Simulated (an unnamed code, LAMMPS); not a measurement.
# A ladder of settings on liquid ethylene carbonate at 313 K (110 atoms), part 2 of 4

One fixed geometry of liquid ethylene carbonate at 313 K (110 atoms) is solved on a ladder of settings. A setting counts as converged where the r.m.s. difference of forces stays under 1 % of the r.m.s. force.

unnamed code; Kohn-Sham DFT, PBE+D4, PAW (set soft_2), plane waves.

The cell: 33 O, 33 C and 44 H. The network of contacts between molecules at the start is that of the classical potential that made the cell. The density was typed from a rule of thumb and may lie off the real one at this temperature. Only the Γ point is sampled in the main run, in a cell whose shortest periodic width is 11 Å.

So far. Step 4 (Functional r2SCAN+D4 (500 eV)): Forces differ from the reference by 211 meV/Å r.m.s., 20 % of their size; the pressure by -2.2 GPa and the gap by +0.58 eV. It took 77 s and 11 cycles; the reference's time can't be set against it, since the two runs asked for unlike analyses.

### 5. Cutoff 500 eV

A higher cutoff tests whether the basis of the reference is converged. It goes from 420 to 500 eV.

This step: Kohn-Sham DFT, PBE+D4, PAW (set soft_2), plane waves (unnamed code).

Input file input.yaml:

```yaml
crystal:
  lattice:
    - [10.67847, 0.0, 0.0]
    - [0.0, 10.67847, 0.0]
    - [0.0, 0.0, 10.67847]
  atoms:
    [... the 110 atom lines of step 3 ...]
kpoints:
  mp_grid: { grid: [1, 1, 1] }
hamiltonian:
  xc: pbe
  dispersion: d4
scf:
  occupations: { method: fixed }
output:
  forces: true
  stress: true
  populations: true
  dos:
    method: { smearing: { sigma: 0.1 } }
    de: 0.1
    projected: { site_lists: { C: [C], H: [H], O: [O] } }
  eigenvalues: true
basis:
  ecutwfc: "500 eV"
```

Started as:

```bash
$ dft run input.yaml --threads 4 --pin off --max-ram 8192MiB --backend cpu --events-out ev --progress --plain --runs-dir out
```

Numbers of over 12 decimals in the logs are rounded to 6 here.

Log:

```text
[...]
Crystal: 110 atoms, lattice volume = 1217.663 Å³
Basis set: ecut = 500 eV, 31103 PW (Γ), exchange–correlation on 160×160×160 points (8 copies of the dense FFT grid, shifted against one another)
Bands: 297, of which v1, the nominal top of the filled ones, is band 187 counted from 1 (186 counted from 0)
Symmetry: 1 space group operations
[...]
k-points: 1
[...]
SCF iter   1: F=—  HF=-27689.622331 eV  |F-HF|=—  |Δ(HF+E_count)|=         —  Δρ=6.44e-3  dr2=4.51e-1  ethr=1.77e-3  ⟨swp⟩=5.0  Hψ=1028  notcnv=0  defer=108
[...]
SCF iter   9: F=—  HF=-27689.549317 eV  |F-HF|=—  |Δ(HF+E_count)|=   4.52e-7  Δρ=4.34e-6  dr2=2.10e-7  ethr=8.42e-10  ⟨swp⟩=2.0  Hψ=381  notcnv=0  defer=106
SCF iter  10: F=-27689.549317 eV  HF=-27689.549317 eV  |F-HF|=2.95e-8  |Δ(HF+E_count)|=   2.52e-8  Δρ=2.33e-6  dr2=5.67e-8  ethr=2.67e-11  ⟨swp⟩=16.0  Hψ=1988  notcnv=0
SCF 1 converged in 10 iterations: F = -27689.549317 eV  dr2 = 5.67e-8
[...]
SCF converged after 10 iterations
Free energy (F): -27689.549317 eV
[...]
Internal energy: -27689.549317 eV  (E = F + TS)
E sigma→0 (E₀):  -27689.549317 eV
Fermi energy:    -0.903710 eV
[...]
Σ components = -27689.549317   (vs F -27689.549317, Δ=0.00e0)
--- Forces (eV/Å), atoms counted from 1 ---
  atom   1  O      0.21916380    -0.40919062    -1.76417137
  atom   2  C      2.53893651     1.63690721    -0.00861353
  atom   3  O     -2.33897502    -1.03126837    -0.52211251
  atom   4  C      0.77835229     1.15111111     1.16899735
[...]
atom 110  H      0.66333308     0.28004274     0.20334486
  max |Σ_I F_I| component: 2.19e-4 eV/Å
--- Stress (GPa, compression-positive) ---
        3.677077      -0.297365      -0.138295
       -0.297364       2.046003      -0.178657
       -0.138297      -0.178658       4.989476
  P = ⅓ Tr σ = 3.5709 GPa (35.709 kbar)
--- Band table (eV) ---
[...]
--- Löwdin populations: 110 sites ---
  site symbol       q [e]
     0      O      6.4326
     1      C      3.2744
     2      O      6.2596
[...]
109      H      0.7876
  spilling = 0.013592 (of n_electrons = 374.000000)
```

Elapsed: 33 s, on 4 threads of Arm Neoverse N1, shared host; peak memory 1.6 GiB; 2.1 min of CPU time.

Forces differ from the reference by 4.3 meV/Å r.m.s., 0.41 % of their size, within a tolerance of 1 %; the energy by -3.3 meV/atom.

### 6. Cutoff 250 eV

A lower cutoff means fewer plane waves; the question is what that does to the forces. It goes from 420 to 250 eV.

input.yaml, as its differences from that of step 5:

```diff
@@ -19,3 +19,3 @@
   dos:
-    method: { smearing: { sigma: 0.1 } }
+    method: { smearing: { sigma: 0.15 } }
     de: 0.1
@@ -24,2 +24,2 @@
 basis:
-  ecutwfc: "500 eV"
+  ecutwfc: "250 eV"
```

Log:

```text
Warning: basis.ecutwfc = 250 eV is below the records' recommended 420 eV, and the density's cutoff is lower with it unless basis.ecutrho_ratio is high enough to keep the records' density cutoff: compare with a run at a higher cutoff
[...]
Crystal: 110 atoms, lattice volume = 1217.663 Å³
Basis set: ecut = 250 eV, 11019 PW (Γ), exchange–correlation on 120×120×120 points (8 copies of the dense FFT grid, shifted against one another)
Bands: 297, of which v1, the nominal top of the filled ones, is band 187 counted from 1 (186 counted from 0)
Symmetry: 1 space group operations
[...]
k-points: 1
[...]
SCF iter   1: F=—  HF=-27608.099095 eV  |F-HF|=—  |Δ(HF+E_count)|=         —  Δρ=3.95e-2  dr2=5.58e0  ethr=1.77e-3  ⟨swp⟩=5.0  Hψ=1016  notcnv=0  defer=108
[...]
SCF iter  11: F=-27606.725497 eV  HF=-27606.725497 eV  |F-HF|=6.09e-9  |Δ(HF+E_count)|=   7.91e-9  Δρ=1.38e-6  dr2=2.57e-8  ethr=2.67e-11  ⟨swp⟩=15.0  Hψ=1847  notcnv=0
SCF 1 converged in 11 iterations: F = -27606.725497 eV  dr2 = 2.57e-8
[...]
SCF converged after 11 iterations
Free energy (F): -27606.725497 eV
[...]
Internal energy: -27606.725497 eV  (E = F + TS)
E sigma→0 (E₀):  -27606.725497 eV
Fermi energy:    -0.863477 eV
[...]
--- Forces (eV/Å), atoms counted from 1 ---
  atom   1  O     -0.06237675    -0.35532699    -1.30101686
  atom   2  C      2.89697758     1.47996018    -0.91732907
  atom   3  O     -2.31415786    -1.24614768    -1.18211245
  atom   4  C      0.32476515     1.28111592     1.70304946
  atom   5  C     -0.54966633     0.99160796     1.16015468
  atom   6  O      0.77767968    -0.35826819     0.74015772
  atom   7  H      0.13832532    -0.52952193     0.01172063
  atom   8  H     -0.85520988    -0.97577304    -0.24704017
  atom   9  H     -0.03563537     0.03981146    -0.29593750
  atom  10  H      0.00399269    -0.10290882     0.11950449
  atom  11  O     -0.84726343     0.32954857     0.68636932
  atom  12  C      0.60073660    -0.06142918     1.92747581
  atom  13  O     -0.81826322     0.56969667     3.15936995
  atom  14  C     -2.94954211     1.61500266    -1.87850655
[...]
atom 109  H      0.21581065     0.08927024    -1.22354874
  atom 110  H      0.68249440     0.39087684     0.30948716
  max |Σ_I F_I| component: 2.52e-4 eV/Å
--- Stress (GPa, compression-positive) ---
        5.589504      -0.405093      -0.396855
       -0.405092       3.913091      -0.396836
       -0.396857      -0.396836       7.914018
  P = ⅓ Tr σ = 5.8055 GPa (58.055 kbar)
--- Band table (eV) ---
[...]
--- Löwdin populations: 110 sites ---
  site symbol       q [e]
     0      O      6.4509
     1      C      3.2406
     2      O      6.2778
[...]
109      H      0.7876
  spilling = 0.013412 (of n_electrons = 374.000000)
```

Run time: 17 s. Hardware: 4 threads; peak memory 0.79 GiB; 62 s of CPU time.

The program notes that the cutoff lies under the one recommended for these potentials.

Forces differ from the reference by 334 meV/Å r.m.s., 32 % of their size, far over a tolerance of 1 %; the energy by +750 meV/atom and the pressure by +2.2 GPa. The setting is coarser than the default on purpose.

### 7. Support functions high

With localised support functions most steps grow linearly with size, though the diagonalisation grows faster unless the density matrix is cut; this run measures error and cost at this size.

This step: Kohn-Sham DFT, PBE+D4, PAW (set soft_2), localised support functions (high) (unnamed code).

input.yaml, the sections that differ from step 6:

```yaml
scf:
  occupations: { method: fixed }
  eigensolver: { kind: { support_functions: { accuracy: high } } }
  max_iter: 150
output:
  forces: true
  stress: true
  populations: true
  dos:
    method: { smearing: { sigma: 0.1 } }
    de: 0.1
    projected: { site_lists: { C: [C], H: [H], O: [O] } }
  eigenvalues: true
# crystal, kpoints, hamiltonian: as in step 6
# basis: removed
```

Log:

```text
Warning: scf.eigensolver.kind.support_functions: disabling space-group detection — the functions' gradient is summed over unrotated k-points, so no spatial operation reduces the k-mesh or symmetrises the density; time reversal is kept, so that k and −k are solved as one point where they differ and the mesh holds both, and exact exchange and, on two spinor components, a DFT+U term hold to it where the run has them: [...]
Warning: basis.ecutwfc = 631 eV, auto-derived: no grid that the accuracy of the support functions lays serves the files at the lower one that their records recommend; a deck with other species or settings can derive another value
settings of this run that can trade accuracy for cost: scf.eigensolver.kind.support_functions [...]
Engine: dft, aarch64-unknown-linux-gnu
Pseudopotentials: kind: paw
Pseudopotential: O, paw, valence charge 6, recommended cutoff 420 eV (normal), O.paw
Pseudopotential: C, paw, valence charge 4, recommended cutoff 420 eV (normal), C.paw
Pseudopotential: H, paw, valence charge 1, recommended cutoff 420 eV (normal), H.paw
[... 5 lines on functional and potentials left out ...]
Error: memory limit exceeded: the `scf loop` phase needs 9.29 GiB against the run's memory maximum of 8.00 GiB; largest carriers: support functions 6.50 GiB, kept support functions 1.05 GiB, density mixer 0.54 GiB, unmodelled-tail allowance 0.36 GiB, ion tables 0.31 GiB; [...]
with nothing else changed it takes a maximum of at least 9.29 GiB, with nothing to spare, and 10.22 GiB leaves up to a tenth: --max-ram 10.22GiB where that set the maximum, else more of the term that did, and with no share typed, where 10.22 GiB is over 0.88 of the host's memory or its container's limit, [...]
```

Elapsed: 9.1 s, on 4 threads; peak memory 0.54 GiB.

The run ended with an error.

The program's message: “Error: memory limit exceeded: the `scf loop` phase needs 9.29 GiB against the run's memory maximum of 8.00 GiB; largest carriers: support functions 6.50 GiB, kept support functions 1.05 GiB, density m …”

The refusal is over memory: the job needs 9.29 GiB where 8.00 GiB were allowed.

### 8. Support functions high

After the refusal for memory the run is tried again with basis.xc_grid typed, in the hope of saving memory. Against the reference, the basis becomes support functions and the exchange-correlation grid changes.

input.yaml, as its differences from that of step 7:

```diff
@@ -25 +25,3 @@
   eigenvalues: true
+basis:
+  xc_grid: 1
```

Log:

```text
Warning: scf.eigensolver.kind.support_functions: disabling space-group detection — the functions' gradient is summed over unrotated k-points, so no spatial operation reduces the k-mesh or symmetrises the density; time reversal is kept, so that k and −k are solved as one point where they differ and the mesh holds both, and exact exchange and, on two spinor components, a DFT+U term hold to it where the run has them: [...]
Warning: basis.ecutwfc = 631 eV, auto-derived: no grid that the accuracy of the support functions lays serves the files at the lower one that their records recommend; a deck with other species or settings can derive another value
Warning: support functions under the default level of basis.xc_grid: at basis.xc_grid: 1 exchange and correlation are summed on fewer points, where forces can miss the bounds of the functions' level; take no difference of energies between a run at 1 and one at another level, and run at basis.xc_grid: [...]
settings of this run that can trade accuracy for cost: scf.eigensolver.kind.support_functions [...]
Engine: dft, aarch64-unknown-linux-gnu
Pseudopotentials: kind: paw
Pseudopotential: O, paw, valence charge 6, recommended cutoff 420 eV (normal), O.paw
Pseudopotential: C, paw, valence charge 4, recommended cutoff 420 eV (normal), C.paw
Pseudopotential: H, paw, valence charge 1, recommended cutoff 420 eV (normal), H.paw
[... 5 lines on functional and potentials left out ...]
Error: memory limit exceeded: the `scf loop` phase needs 9.25 GiB against the run's memory maximum of 8.00 GiB; largest carriers: support functions 6.50 GiB, kept support functions 1.05 GiB, density mixer 0.54 GiB, unmodelled-tail allowance 0.36 GiB, iteration grids 0.32 GiB; [...]
with nothing else changed it takes a maximum of at least 9.25 GiB, with nothing to spare, and 10.18 GiB leaves up to a tenth: --max-ram 10.18GiB where that set the maximum, else more of the term that did, and with no share typed, where 10.18 GiB is over 0.88 of the host's memory or its container's limit, [...]
```

Elapsed: 9.1 s, on 4 threads; peak memory 0.52 GiB.

The run ended with an error.

The program's message: “Error: memory limit exceeded: the `scf loop` phase needs 9.25 GiB against the run's memory maximum of 8.00 GiB; largest carriers: support functions 6.50 GiB, kept support functions 1.05 GiB, density m …”

The refusal is over memory: the job needs 9.25 GiB where 8.00 GiB were allowed.

### 9. K-mesh 2×2×2

A denser mesh tests the sampling of the Brillouin zone.

This step: Kohn-Sham DFT, PBE+D4, PAW (set soft_2), plane waves (unnamed code).

input.yaml, the sections that differ from step 8:

```yaml
kpoints:
  mp_grid: { grid: [2, 2, 2] }
scf:
  occupations: { method: fixed }
output:
  forces: true
  stress: true
  populations: true
  dos:
    method: { smearing: { sigma: 0.08 } }
    de: 0.1
    projected: { site_lists: { C: [C], H: [H], O: [O] } }
  eigenvalues: true
# crystal, hamiltonian: as in step 8
# basis: removed
```

Log:

```text
[...]
Crystal: 110 atoms, lattice volume = 1217.663 Å³
Basis set: ecut = 420 eV, 23847 PW (Γ), exchange–correlation on 144×144×144 points (8 copies of the dense FFT grid, shifted against one another)
Bands: 297, of which v1, the nominal top of the filled ones, is band 187 counted from 1 (186 counted from 0)
Symmetry: 1 space group operations
[...]
k-points: 8
[...]
SCF iter   1: F=—  HF=-27689.249641 eV  |F-HF|=—  |Δ(HF+E_count)|=         —  Δρ=6.37e-3  dr2=4.50e-1  ethr=1.77e-3  ⟨swp⟩=5.0  Hψ=8213  notcnv=0  defer=863
[...]
SCF iter   9: F=—  HF=-27689.177298 eV  |F-HF|=—  |Δ(HF+E_count)|=   4.75e-7  Δρ=4.45e-6  dr2=2.14e-7  ethr=8.86e-10  ⟨swp⟩=2.0  Hψ=3045  notcnv=0  defer=839
SCF iter  10: F=-27689.177298 eV  HF=-27689.177298 eV  |F-HF|=2.86e-8  |Δ(HF+E_count)|=   4.04e-8  Δρ=2.35e-6  dr2=5.75e-8  ethr=2.67e-11  ⟨swp⟩=15.6  Hψ=16096  notcnv=0
SCF 1 converged in 10 iterations: F = -27689.177298 eV  dr2 = 5.75e-8
[...]
SCF converged after 10 iterations
Free energy (F): -27689.177298 eV
[...]
Internal energy: -27689.177298 eV  (E = F + TS)
E sigma→0 (E₀):  -27689.177298 eV
Fermi energy:    -0.871448 eV
[...]
Σ components = -27689.177298   (vs F -27689.177298, Δ=0.00e0)
--- Forces (eV/Å), atoms counted from 1 ---
  atom   1  O      0.21781507    -0.41446013    -1.76566909
  atom   2  C      2.53810893     1.63640707    -0.00623918
  atom   3  O     -2.34254634    -1.03357707    -0.52373620
  atom   4  C      0.78287031     1.14719093     1.17196122
[...]
atom 110  H      0.66607692     0.28587424     0.20895783
  max |Σ_I F_I| component: 2.05e-4 eV/Å
--- Stress (GPa, compression-positive) ---
        3.689198      -0.294924      -0.136872
       -0.294924       2.062232      -0.177782
       -0.136873      -0.177782       5.003266
  P = ⅓ Tr σ = 3.5849 GPa (35.849 kbar)
--- Band table (eV; the first three rows and the last of 8) ---
[...]
--- Löwdin populations: 110 sites ---
  site symbol       q [e]
     0      O      6.4330
     1      C      3.2738
     2      O      6.2600
[...]
109      H      0.7875
  spilling = 0.013584 (of n_electrons = 374.000000)
```

Run time: 3.6 min. Hardware: 4 threads; peak memory 6.6 GiB.

Forces differ from the reference by 1.8 meV/Å r.m.s., 0.17 % of their size, well within a tolerance of 1 %; the energy by +0.12 meV/atom and the gap by -0.032 eV. It took 3.6 min and 10 cycles; the reference's time can't be set against it, since the two runs asked for unlike analyses.

### 10. Functional PBEsol+D4

PBEsol restores the gradient expansion of exchange for slowly varying densities and usually gives shorter bonds in solids than PBE. Besides, the parameters of the dispersion term change with the functional.

This step: Kohn-Sham DFT, PBEsol+D4, PAW (set soft_2), plane waves (unnamed code).

input.yaml, the sections that differ from step 9:

```yaml
kpoints:
  mp_grid: { grid: [1, 1, 1] }
hamiltonian:
  xc: pbesol
  dispersion: d4
output:
  forces: true
  stress: true
  populations: true
  dos:
    method: { smearing: { sigma: 0.1 } }
    de: 0.1
    projected: { site_lists: { C: [C], H: [H], O: [O] } }
  eigenvalues: true
# crystal, scf: as in step 9
```

Log:

```text
[...]
Crystal: 110 atoms, lattice volume = 1217.663 Å³
Basis set: ecut = 420 eV, 23847 PW (Γ), exchange–correlation on 144×144×144 points (8 copies of the dense FFT grid, shifted against one another)
Bands: 297, of which v1, the nominal top of the filled ones, is band 187 counted from 1 (186 counted from 0)
Symmetry: 1 space group operations
[...]
k-points: 1
[...]
SCF iter   1: F=—  HF=-27319.505511 eV  |F-HF|=—  |Δ(HF+E_count)|=         —  Δρ=8.12e-3  dr2=6.09e-1  ethr=1.77e-3  ⟨swp⟩=5.0  Hψ=1032  notcnv=0  defer=108
[...]
SCF iter   9: F=—  HF=-27319.400082 eV  |F-HF|=—  |Δ(HF+E_count)|=   7.17e-7  Δρ=5.30e-6  dr2=3.60e-7  ethr=1.04e-9  ⟨swp⟩=2.0  Hψ=362  notcnv=0  defer=105
SCF iter  10: F=-27319.400082 eV  HF=-27319.400082 eV  |F-HF|=1.41e-8  |Δ(HF+E_count)|=   2.53e-7  Δρ=2.82e-6  dr2=9.18e-8  ethr=2.67e-11  ⟨swp⟩=15.0  Hψ=1995  notcnv=0
SCF 1 converged in 10 iterations: F = -27319.400082 eV  dr2 = 9.18e-8
[...]
SCF converged after 10 iterations
Free energy (F): -27319.400082 eV
[...]
Internal energy: -27319.400082 eV  (E = F + TS)
E sigma→0 (E₀):  -27319.400082 eV
Fermi energy:    -0.928744 eV
[...]
Σ components = -27319.400082   (vs F -27319.400082, Δ=0.00e0)
--- Forces (eV/Å), atoms counted from 1 ---
  atom   1  O      0.08887158    -0.41750964    -1.59624803
  atom   2  C      2.46101500     1.63926587     0.10438873
  atom   3  O     -2.11174548    -0.88975496    -0.26365611
  atom   4  C      1.17417279     1.04639392     0.94412922
[...]
atom 110  H      0.69335447     0.39320489     0.31671877
  max |Σ_I F_I| component: 1.15e-4 eV/Å
--- Stress (GPa, compression-positive) ---
        2.770870      -0.237906       0.053900
       -0.237906       1.472758       0.064380
        0.053899       0.064380       3.405980
  P = ⅓ Tr σ = 2.5499 GPa (25.499 kbar)
--- Band table (eV) ---
[...]
--- Löwdin populations: 110 sites ---
  site symbol       q [e]
     0      O      6.4287
     1      C      3.2852
     2      O      6.2535
[...]
109      H      0.7851
  spilling = 0.013268 (of n_electrons = 374.000000)
```

Elapsed: 28 s, on 4 threads; peak memory 1.3 GiB.

Forces differ from the reference by 163 meV/Å r.m.s., 15 % of their size; the pressure by -1.0 GPa.

(Part 2 of 4 ends here.)

[Logs are printed without paths, hosts, clocks, repeated set-up lines and the standing remarks that a program may print on its own settings, such as how far it seeks lower states.]

[Hosts, paths, dates, database ids (printed as entryN), source tags and the programs' standing remarks are cut or masked in the printed files.]
